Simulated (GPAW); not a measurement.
# Near-edge structure at the Ga K edge of GaP (F-43m), part 2 of 3

How does the Ga K edge of GaP (F-43m) move when the bonds are compressed or stretched?

GPAW 26.7.0; X-ray absorption from dipole matrix elements to empty bands, plane-wave PAW PBE.

So far. Step 2 (Ground state of the crystal): The mesh shows a gap of 1.67 eV, so the hole is first treated in a charged cell, without the excited electron.

### Step 4. Spectrum with FCH, Ga atom 1

The holes are 5.5 Å apart. In GPAW the data set carries the hole's charge, so charge=0 means a charged cell and charge=-1 a neutral one. The excited electron is left out and a uniform background balances the charge. After the field has converged, empty bands are computed with the density fixed and the dipole matrix elements are summed.

The absorber has 4 P at 2.36 Å (tetrahedral, site symmetry -43m).

xas.py

```python
import numpy as np
from ase import Atoms
from ase.parallel import parprint, paropen
from gpaw import GPAW, PW, FermiDirac, Mixer, MixerDif, setup_paths
from gpaw.test import gen
setup_paths.insert(0, '.')
gen('Ga', name='fch1s', xcname='PBE', corehole=(1, 0, 1), write_xml=True)
from gpaw.mpi import world
world.barrier()

atoms = Atoms('Ga4P4',
    cell=[[0, -5.4505, 0],
     [-5.4505, 0, 0],
     [0, 0, -5.4505]],
    scaled_positions=[[0, 0, 0],
     [0.5, 0, 0.5],
     [0, 0.5, 0.5],
     [0.5, 0.5, 0],
     [0.25, 0.25, 0.25],
     [0.75, 0.25, 0.75],
     [0.25, 0.75, 0.75],
     [0.75, 0.75, 0.25]],
    pbc=True)
atoms.calc = calc = GPAW(legacy_gpaw=True, mode=PW(430, force_complex_dtype=True), xc='PBE', setups={0: 'fch1s'},
    kpts={'size': (3, 3, 3), 'gamma': True}, occupations=FermiDirac(0.02),
    charge=0, mixer=Mixer(0.1, 5, 50), maxiter=150,
    convergence={'density': 0.0001, 'eigenstates': 1e-6}, txt='scf.txt')
energy = atoms.get_potential_energy() + calc.get_reference_energy()
ef = calc.get_fermi_level()
out = dict(energy=energy, fermi=ef, forces=atoms.get_forces().tolist())
parprint(f'all-electron energy {energy:.4f} eV, Fermi level {ef:.4f} eV')
ev = np.array([[calc.get_eigenvalues(k, s) for k in range(len(calc.get_ibz_k_points()))] for s in range(calc.get_number_of_spins())])
out['homo'], out['lumo'], out['counts'] = ev[ev < ef].max(), ev[ev > ef].min(), sorted(set((ev < ef).sum((0, 2)).tolist()))
out['filled'] = (ev[:, 0] < ef).sum(1).tolist()

from ase.units import Ha
from gpaw.xas import dipole_matrix_elements
nb = int(calc.get_number_of_electrons() / 2) + 99
top, nb = nb, nb + 8 + nb // 12
nscf = calc.fixed_density(kpts={'size': (5, 5, 5), 'gamma': True}, nbands=nb,
    convergence={'bands': top, 'eigenstates': 5e-3}, maxiter=60, txt='nscf.txt')
cell = atoms.cell.array
ops = [cell.T @ U.T @ np.linalg.inv(cell.T) for U in nscf.wfs.kd.symmetry.op_scc]
filled = [16]  # bands filled in the ground state, by spin
E = np.arange(-6, 34, 0.1)
fwhm = np.interp(E, [4, 25], [1.82, 3.5])
Y, X, zero, highest = 0, 0, 1e9, 1e9
for spin in range(nscf.get_number_of_spins()):
    wfs = nscf.wfs
    mine = wfs.bd.get_slice()  # this rank's bands
    A = dipole_matrix_elements(wfs.setups[0])
    eps = np.zeros((wfs.kd.nibzkpts, nb))
    d = np.zeros((3, A.shape[1], wfs.kd.nibzkpts, nb), complex)
    for kpt in wfs.kpt_u:
        if kpt.s == spin and 0 in kpt.P_ani:
            eps[kpt.k, mine] = kpt.eps_n * Ha
            d[:, :, kpt.k, mine] = (kpt.weight * wfs.nspins / 2) ** 0.5 * np.inner(A, kpt.P_ani[0])
    world.sum(eps)
    world.sum(d)
    T = np.einsum('amkn,bmkn->abkn', d, d.conj()).real
    T = sum(np.einsum('ai,ijkn,bj->abkn', R, T, R) for R in ops) / len(ops)
    empty = np.ones_like(eps, bool) & (np.arange(nb) >= filled[spin])
    zero, highest = min(zero, eps[empty].min()), min(highest, eps[:, top - 1].min())
    lines = [(eps, T, empty)] if spin == 0 else lines + [(eps, T, empty)]
for eps, T, empty in lines:
    f = np.einsum('aakn->akn', T).reshape(3, -1)
    x = eps.ravel() - zero
    w = np.interp(x, E, fwhm) / 2.35482
    g = np.exp(-0.5 * ((E[:, None] - x) / w) ** 2) / (w * (2 * np.pi) ** 0.5)
    Y = Y + (f * empty.ravel()) @ g.T
    X = X + (f * ~empty.ravel()) @ g.T
out.update(E=E.round(2).tolist(), xas=Y.tolist(), xes=X.tolist(), zero=zero, valid=highest - zero, nk=len(eps), nb=nb)
for i in range(0, len(E), 10):
    parprint(f'{E[i]:7.2f}', *(f'{v:10.3e}' for v in Y[:, i]))
import json
with paropen('out.json', 'w') as f:
    json.dump(out, f)
```

Launch:

```bash
$ OMP_NUM_THREADS=1 mpirun -n 4 gpaw python xas.py
```

Numbers of over 12 decimals in the logs are rounded to 6 here.

The log of the run:

```text
Input parameters:
  convergence: {density: 0.0001,
                eigenstates: 1e-06}
  kpts: {gamma: True,
         size: (3, 3, 3)}
  maxiter: 150
  mixer: {backend: pulay,
          beta: 0.1,
          method: separate,
          nmaxold: 5,
          weight: 50}
  mode: {ecut: 430.0,
         force_complex_dtype: True,
         name: pw}
  occupations: {fixmagmom: False,
                name: fermi-dirac,
                width: 0.02}
  setups: {0: fch1s}
  xc: PBE

Initialize ...

[... PAW data sets ...]

Reference energy: -238340.906972  # eV

Spin-paired calculation

[... convergence settings ...]
Symmetries present (total): 24
  [... symmetry matrices ...]

27 k-points: 3 x 3 x 3 Monkhorst-Pack grid
4 k-points in the irreducible part of the Brillouin zone
       k-points in crystal coordinates                weights
   0:     0.00000000    0.00000000    0.00000000          1/27
   1:     0.33333333    0.00000000    0.00000000          6/27
   2:     0.33333333    0.33333333    0.00000000         12/27
   3:     0.33333333    0.33333333    0.33333333          8/27

Wave functions: Plane wave expansion
  Cutoff energy: 430.000 eV
  Number of coefficients (min, max): 3239, 3289
  Pulay-stress correction: 0.000000 eV/Ang^3 (de/decut=0.000000)
  Using FFTW library
  Wavefunction extrapolation:
    Improved wavefunction reuse through dual PAW basis

Occupation numbers: Fermi-Dirac:
  width: 0.0200  # eV

Eigensolver
   Davidson(niter=2)

Densities:
  Coarse grid: 27*27*27 grid
  Fine grid: 54*54*54 grid
  Total Charge: 1.000000

Density mixing:
  Method: separate
  Backend: pulay
  Linear mixing parameter: 0.1
  old densities: 5
  Width of damping distribution: 1.1
  Damping of long wavelength oscillations: 50

[... Hamiltonian set-up ...]
Number of atoms: 8
Number of atomic orbitals: 32
Number of bands in calculation: 24
Number of valence electrons: 32
Bands to converge: occupied

... initialized

Initializing position-dependent things.

Density initialized from atomic densities
Creating initial wave functions:
  24 bands from LCAO basis set

                    Ga
           Ga
                P
             Ga
       P
                  Ga
         P
              P

Atomic positions and initial magnetic moments

Positions:
   0 Ga     0.000000    0.000000    0.000000    ( 0.0000,  0.0000,  0.0000)
   1 Ga     0.000000   -2.725250   -2.725250    ( 0.0000,  0.0000,  0.0000)
   2 Ga    -2.725250    0.000000   -2.725250    ( 0.0000,  0.0000,  0.0000)
   3 Ga    -2.725250   -2.725250    0.000000    ( 0.0000,  0.0000,  0.0000)
   4 P     -1.362625   -1.362625   -1.362625    ( 0.0000,  0.0000,  0.0000)
   5 P     -1.362625   -4.087875   -4.087875    ( 0.0000,  0.0000,  0.0000)
   6 P     -4.087875   -1.362625   -4.087875    ( 0.0000,  0.0000,  0.0000)
   7 P     -4.087875   -4.087875   -1.362625    ( 0.0000,  0.0000,  0.0000)

Unit cell:
           periodic     x           y           z      points  spacing
  1. axis:    yes    0.000000   -5.450500    0.000000    27     0.2019
  2. axis:    yes   -5.450500    0.000000    0.000000    27     0.2019
  3. axis:    yes    0.000000    0.000000   -5.450500    27     0.2019

  Lengths:   5.450500   5.450500   5.450500
  Angles:   90.000000  90.000000  90.000000

Effective grid spacing dv^(1/3) = 0.2019

iter:   1   -52.168526
iter:   2   -51.281767   -1.57  -0.75
iter:   3   -50.356634   -1.08  -0.82
iter:   4   -50.275551   -2.53  -1.11
iter:   5   -50.311042   -2.49  -1.25
iter:   6   -50.319803   -2.44  -1.73
iter:   7   -50.286661   -2.59  -1.75
iter:   8   -50.284250   -4.53  -2.30
iter:   9   -50.285470c  -3.66  -2.56
iter:  10   -50.284540c  -3.70  -2.41
iter:  11   -50.283762c  -4.78  -2.57
iter:  12   -50.283757c  -5.49  -3.30
iter:  13   -50.283769c  -5.94  -3.57
iter:  14   -50.283756c  -5.93  -3.40
iter:  15   -50.283755c  -7.56c -3.85
iter:  16   -50.283756c  -6.86c -4.08c

Converged after 16 iterations.

Dipole moment: (0.000000, 0.000000, -0.000000) |e|*Ang

Energy contributions relative to reference atoms: (reference = -238340.906972)

Kinetic:        +64.415063
Potential:      -71.423958
External:        +0.000000
XC:             -43.304163
Entropy (-ST):   -0.000000
Local:           +0.029301
SIC:             +0.000000
--------------------------
Free energy:    -50.283756
Extrapolated:   -50.283756

Showing only first 2 kpts
 Kpt  Band  Eigenvalues  Occupancy
  0    14      4.89090    2.00000
  0    15      4.89090    2.00000
  0    16      5.96221    0.00000
  0    17      6.58608    0.00000

  1    14      3.91700    2.00000
  1    15      3.91700    2.00000
  1    16      6.57454    0.00000
[...]
Fermi level: 5.36463

Gap: 1.071 eV
Transition (v -> c):
  (s=0, k=0, n=15, [0.00, 0.00, 0.00]) -> (s=0, k=0, n=16, [0.00, 0.00, 0.00])
No difference between direct/indirect transitions

Forces in eV/Ang:
  0 Ga   -0.00000   -0.00000    0.00000
  1 Ga   -0.00000    0.00000    0.00000
  2 Ga   -0.00000   -0.00000   -0.00000
  3 Ga    0.00000   -0.00000    0.00000
  4 P     0.08395    0.08395    0.08395
  5 P     0.08395   -0.08395   -0.08395
  6 P    -0.08395    0.08395   -0.08395
  7 P    -0.08395   -0.08395    0.08395
Scalar-relativistic atomic PBE calculation for Ga (Gallium, Z=31)
Core hole in 1s state (1s occupation: 1.0)
600 radial gridpoints.
|------------------------------------------------|
|------------------------------------------------|
[... the atom generator's iteration count ...]

Energy contributions:
-------------------------
Kinetic:    +1582.696000
XC:           -66.183414
Potential:  -3077.448795
-------------------------
Total:      -1560.936209

state      eigenvalue         ekin         rmax
-----------------------------------------------
1s^1.0 :  -389.489147   491.277840        0.032
2s^2.0 :   -49.683385    97.080870        0.179
2p^6.0 :   -44.278459    95.840630        0.142
3s^2.0 :    -6.370658    22.110120        0.549
3p^6.0 :    -4.569804    20.074579        0.544
3d^10.0:    -1.425937    15.061013        0.502
4s^2.0 :    -0.719303     2.623253        1.733
4p^1.0 :    -0.414984     1.688292        2.088
-----------------------------------------------
(units: Bohr and Hartree)

Generating PAW setup
Kinetic energy of the core from tauc = 1590.667748
Cutoffs:
rc(s)=2.200
rc(p)=2.200
rc(d)=2.200
rc(vbar)=1.980
rc(comp)=2.200
rc(nct)=2.200

Kinetic energy of the core states: 1575.761202
Charge: 1.0
Core electrons: 27.0
Valence electrons: 3.0
Pseudo-core charge: 1.204949
Shape function alpha=2.066
Pseudo-electron charge 4.635910
state    eigenvalue         norm
--------------------------------
4s(2) :    -0.719303     1.202912
*s    :     0.280697
4p(1) :    -0.414984     1.025137
*p    :     0.585016
*d    :     0.000000
--------------------------------

Diagonalizing with gridspacing h=0.050

state   all-electron     PAW
-------------------------------
4s:      -0.719303    -0.719529
4p:      -0.414984    -0.415179
*d:                   -0.111571
*f:                   -0.022852
-------------------------------
all-electron energy -238391.1907 eV, Fermi level 5.3646 eV
[...]
31.00  1.155e-07  1.155e-07  1.155e-07
  32.00  1.016e-07  1.016e-07  1.016e-07
  33.00  9.410e-08  9.410e-08  9.410e-08
```

Elapsed: 20 s, on 4 MPI ranks of Arm Neoverse V2, shared host; peak memory 0.23 GiB.

The Ga K spectrum, Ga atom 1, full core hole (charged cell) (energy from the lowest empty level; intensity scaled to a mean of 1 over the first 20 eV):

```csv
E (eV),intensity
-2.0,0.00
-1.5,0.00
-1.0,0.02
-0.5,0.07
0.0,0.19
0.5,0.40
1.0,0.65
1.5,0.88
2.0,1.12
2.5,1.41
3.0,1.70
3.5,1.80
4.0,1.66
4.5,1.40
5.0,1.17
5.5,1.03
6.0,0.95
6.5,0.90
7.0,0.88
7.5,0.89
8.0,0.89
8.5,0.88
9.0,0.88
9.5,0.92
10.0,0.99
10.5,1.04
11.0,1.06
11.5,1.05
12.0,1.04
12.5,1.03
13.0,1.01
13.5,0.98
14.0,0.95
14.5,0.92
15.0,0.91
15.5,0.92
16.0,0.93
16.5,0.92
17.0,0.91
17.5,0.88
18.0,0.85
18.5,0.83
19.0,0.82
19.5,0.81
20.0,0.81
20.5,0.80
21.0,0.79
21.5,0.78
22.0,0.77
22.5,0.74
23.0,0.72
23.5,0.70
24.0,0.69
24.5,0.69
25.0,0.71
25.5,0.73
26.0,0.77
26.5,0.80
27.0,0.84
27.5,0.88
28.0,0.91
28.5,0.92
29.0,0.91
```

Main maxima below 28 eV (height): 3.4 eV (1.81) and 11.0 eV (1.06). A K edge sees empty p states on the absorber.

The energy difference (zero at 10401 eV) isn't read as a photon energy: for so heavy an absorber the terms left out (the hole's spin, the functional's error) amount to tens of eV or more.

### Step 5. Supercell without a hole, the energy reference

The cell changes for the next run, so it gets a reference energy of its own.

The cell differs from the one that the last finished run ended in (a 5.450 → 5.339 Å, b 5.450 → 5.339 Å, c 5.450 → 5.339 Å).

scf.py

```python
import numpy as np
from ase import Atoms
from ase.parallel import parprint, paropen
from gpaw import GPAW, PW, FermiDirac, Mixer, MixerDif, setup_paths
from gpaw.test import gen
setup_paths.insert(0, '.')
gen('Ga', name='nch1s', xcname='PBE', corehole=(1, 0, 0), write_xml=True)
from gpaw.mpi import world
world.barrier()

atoms = Atoms('Ga4P4',
    cell=[[0, -5.33923409, 0],
     [-5.33923409, 0, 0],
     [0, 0, -5.33923409]],
    scaled_positions=[[0, 0, 0],
     [0.5, 0, 0.5],
     [0, 0.5, 0.5],
     [0.5, 0.5, 0],
     [0.25, 0.25, 0.25],
     [0.75, 0.25, 0.75],
     [0.25, 0.75, 0.75],
     [0.75, 0.75, 0.25]],
    pbc=True)
atoms.calc = calc = GPAW(legacy_gpaw=True, mode=PW(430, force_complex_dtype=True), xc='PBE', setups={0: 'nch1s'},
    kpts={'size': (3, 3, 3), 'gamma': True}, occupations=FermiDirac(0.02),
    charge=0, mixer=Mixer(0.1, 5, 50), maxiter=150,
    convergence={'density': 0.0001, 'eigenstates': 1e-6}, txt='scf.txt')
energy = atoms.get_potential_energy() + calc.get_reference_energy()
ef = calc.get_fermi_level()
out = dict(energy=energy, fermi=ef, forces=atoms.get_forces().tolist())
parprint(f'all-electron energy {energy:.4f} eV, Fermi level {ef:.4f} eV')
ev = np.array([[calc.get_eigenvalues(k, s) for k in range(len(calc.get_ibz_k_points()))] for s in range(calc.get_number_of_spins())])
out['homo'], out['lumo'], out['counts'] = ev[ev < ef].max(), ev[ev > ef].min(), sorted(set((ev < ef).sum((0, 2)).tolist()))
out['filled'] = (ev[:, 0] < ef).sum(1).tolist()
import json
with paropen('out.json', 'w') as f:
    json.dump(out, f)
```

Launch:

```bash
$ OMP_NUM_THREADS=1 mpirun -n 4 gpaw python scf.py
```

The log of the run:

```text
Input parameters:
  convergence: {density: 0.0001,
                eigenstates: 1e-06}
  kpts: {gamma: True,
         size: (3, 3, 3)}
  maxiter: 150
  mixer: {backend: pulay,
          beta: 0.1,
          method: separate,
          nmaxold: 5,
          weight: 50}
  mode: {ecut: 430.0,
         force_complex_dtype: True,
         name: pw}
  occupations: {fixmagmom: False,
                name: fermi-dirac,
[...]
4s(2) :    -0.328732     1.135119
*s    :     0.671268
4p(1) :    -0.094810     1.011555
*p    :     0.905190
*d    :     0.000000
--------------------------------

Diagonalizing with gridspacing h=0.050

state   all-electron     PAW
-------------------------------
4s:      -0.328732    -0.328886
4p:      -0.094810    -0.094897
*d:                    0.028969
*f:                    0.063419
-------------------------------
all-electron energy -248785.9372 eV, Fermi level 6.1333 eV
[key lines of the parts left out:]
Converged after 14 iterations.
Dipole moment: (-0.000000, -0.000000, -0.000000) |e|*Ang
Free energy:    -35.595730
Fermi level: 6.13333
```

Wall time 5.4 s (4 MPI ranks); peak memory 0.2 GiB; 21 s of CPU time.

Reference energy: -248785.937 eV with the cores included.

### Step 6. Spectrum with FCH, Ga atom 1

Shorter bonds are expected to push antibonding states and scattering resonances up, and longer ones down; the cell is scaled to test that.

Changed against the first core-hole run: volume scale from 1 to 0.94.

xas.py, as its differences from that of step 4:

```diff
@@ -11,5 +11,5 @@
 atoms = Atoms('Ga4P4',
-    cell=[[0, -5.4505, 0],
-     [-5.4505, 0, 0],
-     [0, 0, -5.4505]],
+    cell=[[0, -5.33923409, 0],
+     [-5.33923409, 0, 0],
+     [0, 0, -5.33923409]],
     scaled_positions=[[0, 0, 0],
@@ -37,3 +37,3 @@
 from gpaw.xas import dipole_matrix_elements
-nb = int(calc.get_number_of_electrons() / 2) + 99
+nb = int(calc.get_number_of_electrons() / 2) + 93
 top, nb = nb, nb + 8 + nb // 12
```

Launch:

```bash
$ OMP_NUM_THREADS=1 mpirun -n 4 gpaw python xas.py
```

The log of the run:

```text
Input parameters:
  convergence: {density: 0.0001,
                eigenstates: 1e-06}
  kpts: {gamma: True,
         size: (3, 3, 3)}
  maxiter: 150
  mixer: {backend: pulay,
          beta: 0.1,
          method: separate,
          nmaxold: 5,
          weight: 50}
  mode: {ecut: 430.0,
         force_complex_dtype: True,
         name: pw}
  occupations: {fixmagmom: False,
                name: fermi-dirac,
[...]
*p    :     0.585016
*d    :     0.000000
--------------------------------

Diagonalizing with gridspacing h=0.050

state   all-electron     PAW
-------------------------------
4s:      -0.719303    -0.719529
4p:      -0.414984    -0.415179
*d:                   -0.111571
*f:                   -0.022852
-------------------------------
all-electron energy -238391.3944 eV, Fermi level 6.0442 eV
[...]
32.00  1.185e-07  1.185e-07  1.185e-07
  33.00  1.013e-07  1.013e-07  1.013e-07
[key lines of the parts left out:]
Converged after 16 iterations.
Dipole moment: (-0.000000, -0.000000, -0.000000) |e|*Ang
Free energy:    -50.487381
Fermi level: 6.04421
```

Run time: 18 s. Hardware: 4 MPI ranks; peak memory 0.23 GiB.

```csv
E (eV),first run,this run
-2.0,0.00,0.00
-1.0,0.02,0.03
0.0,0.19,0.23
1.0,0.65,0.68
2.0,1.12,1.10
3.0,1.70,1.62
4.0,1.66,1.54
5.0,1.17,1.10
6.0,0.95,0.91
7.0,0.88,0.85
8.0,0.89,0.90
9.0,0.88,0.89
10.0,0.99,0.96
11.0,1.06,1.05
12.0,1.04,1.04
13.0,1.01,1.04
14.0,0.95,1.00
15.0,0.91,0.95
16.0,0.93,0.96
17.0,0.91,0.97
18.0,0.85,0.92
19.0,0.82,0.87
20.0,0.81,0.85
21.0,0.79,0.82
22.0,0.77,0.79
23.0,0.72,0.75
24.0,0.69,0.69
25.0,0.71,0.67
26.0,0.77,0.71
27.0,0.84,0.77
28.0,0.91,0.85
```

The scaled spectrum changes by 5 % r.m.s. The highest intensity below 24 eV goes from 3.4 eV (1.81) to 3.4 eV (1.69).

The photon energy of the zero moves by +0.12 eV.

### Step 7. Supercell without a hole, the energy reference

The cell changes for the next run, so it gets a reference energy of its own.

The cell differs from the one that the last finished run ended in (a 5.339 → 5.395 Å, b 5.339 → 5.395 Å, c 5.339 → 5.395 Å).

scf.py, as its differences from that of step 5:

```diff
@@ -11,5 +11,5 @@
 atoms = Atoms('Ga4P4',
-    cell=[[0, -5.33923409, 0],
-     [-5.33923409, 0, 0],
-     [0, 0, -5.33923409]],
+    cell=[[0, -5.39544068, 0],
+     [-5.39544068, 0, 0],
+     [0, 0, -5.39544068]],
     scaled_positions=[[0, 0, 0],
```

Launch:

```bash
$ OMP_NUM_THREADS=1 mpirun -n 4 gpaw python scf.py
```

The log of the run:

```text
Input parameters:
  convergence: {density: 0.0001,
                eigenstates: 1e-06}
  kpts: {gamma: True,
         size: (3, 3, 3)}
  maxiter: 150
  mixer: {backend: pulay,
          beta: 0.1,
          method: separate,
          nmaxold: 5,
          weight: 50}
  mode: {ecut: 430.0,
         force_complex_dtype: True,
         name: pw}
  occupations: {fixmagmom: False,
                name: fermi-dirac,
[...]
4s(2) :    -0.328732     1.135119
*s    :     0.671268
4p(1) :    -0.094810     1.011555
*p    :     0.905190
*d    :     0.000000
--------------------------------

Diagonalizing with gridspacing h=0.050

state   all-electron     PAW
-------------------------------
4s:      -0.328732    -0.328886
4p:      -0.094810    -0.094897
*d:                    0.028969
*f:                    0.063419
-------------------------------
all-electron energy -248786.2320 eV, Fermi level 5.7916 eV
[key lines of the parts left out:]
Converged after 15 iterations.
Dipole moment: (0.000000, 0.000000, 0.000000) |e|*Ang
Free energy:    -35.890511
Fermi level: 5.79155
```

Elapsed: 5.5 s, on 4 MPI ranks; peak memory 0.2 GiB; 22 s of CPU time.

Reference energy: -248786.232 eV with the cores included.

(Part 2 of 3 ends here.)

[Banner, clock and machine lines of the logs are left out without a mark of their own.]

[Logs are printed without paths, hosts, clocks, repeated set-up lines and the standing remarks that a program may print on its own settings, such as how far it seeks lower states.]

[Hosts, paths, dates, database ids (printed as entryN), source tags and the programs' standing remarks are cut or masked in the printed files.]

[Lists of maxima count a maximum above −3 eV only where it reaches 4 % of the highest in the window and stands out from its surroundings by 2 % of it (1.5 % where it reaches 55 %); shoulders and weaker maxima are passed over, and of the rest the first, up to two pre-edge ones and the few strongest are named.]
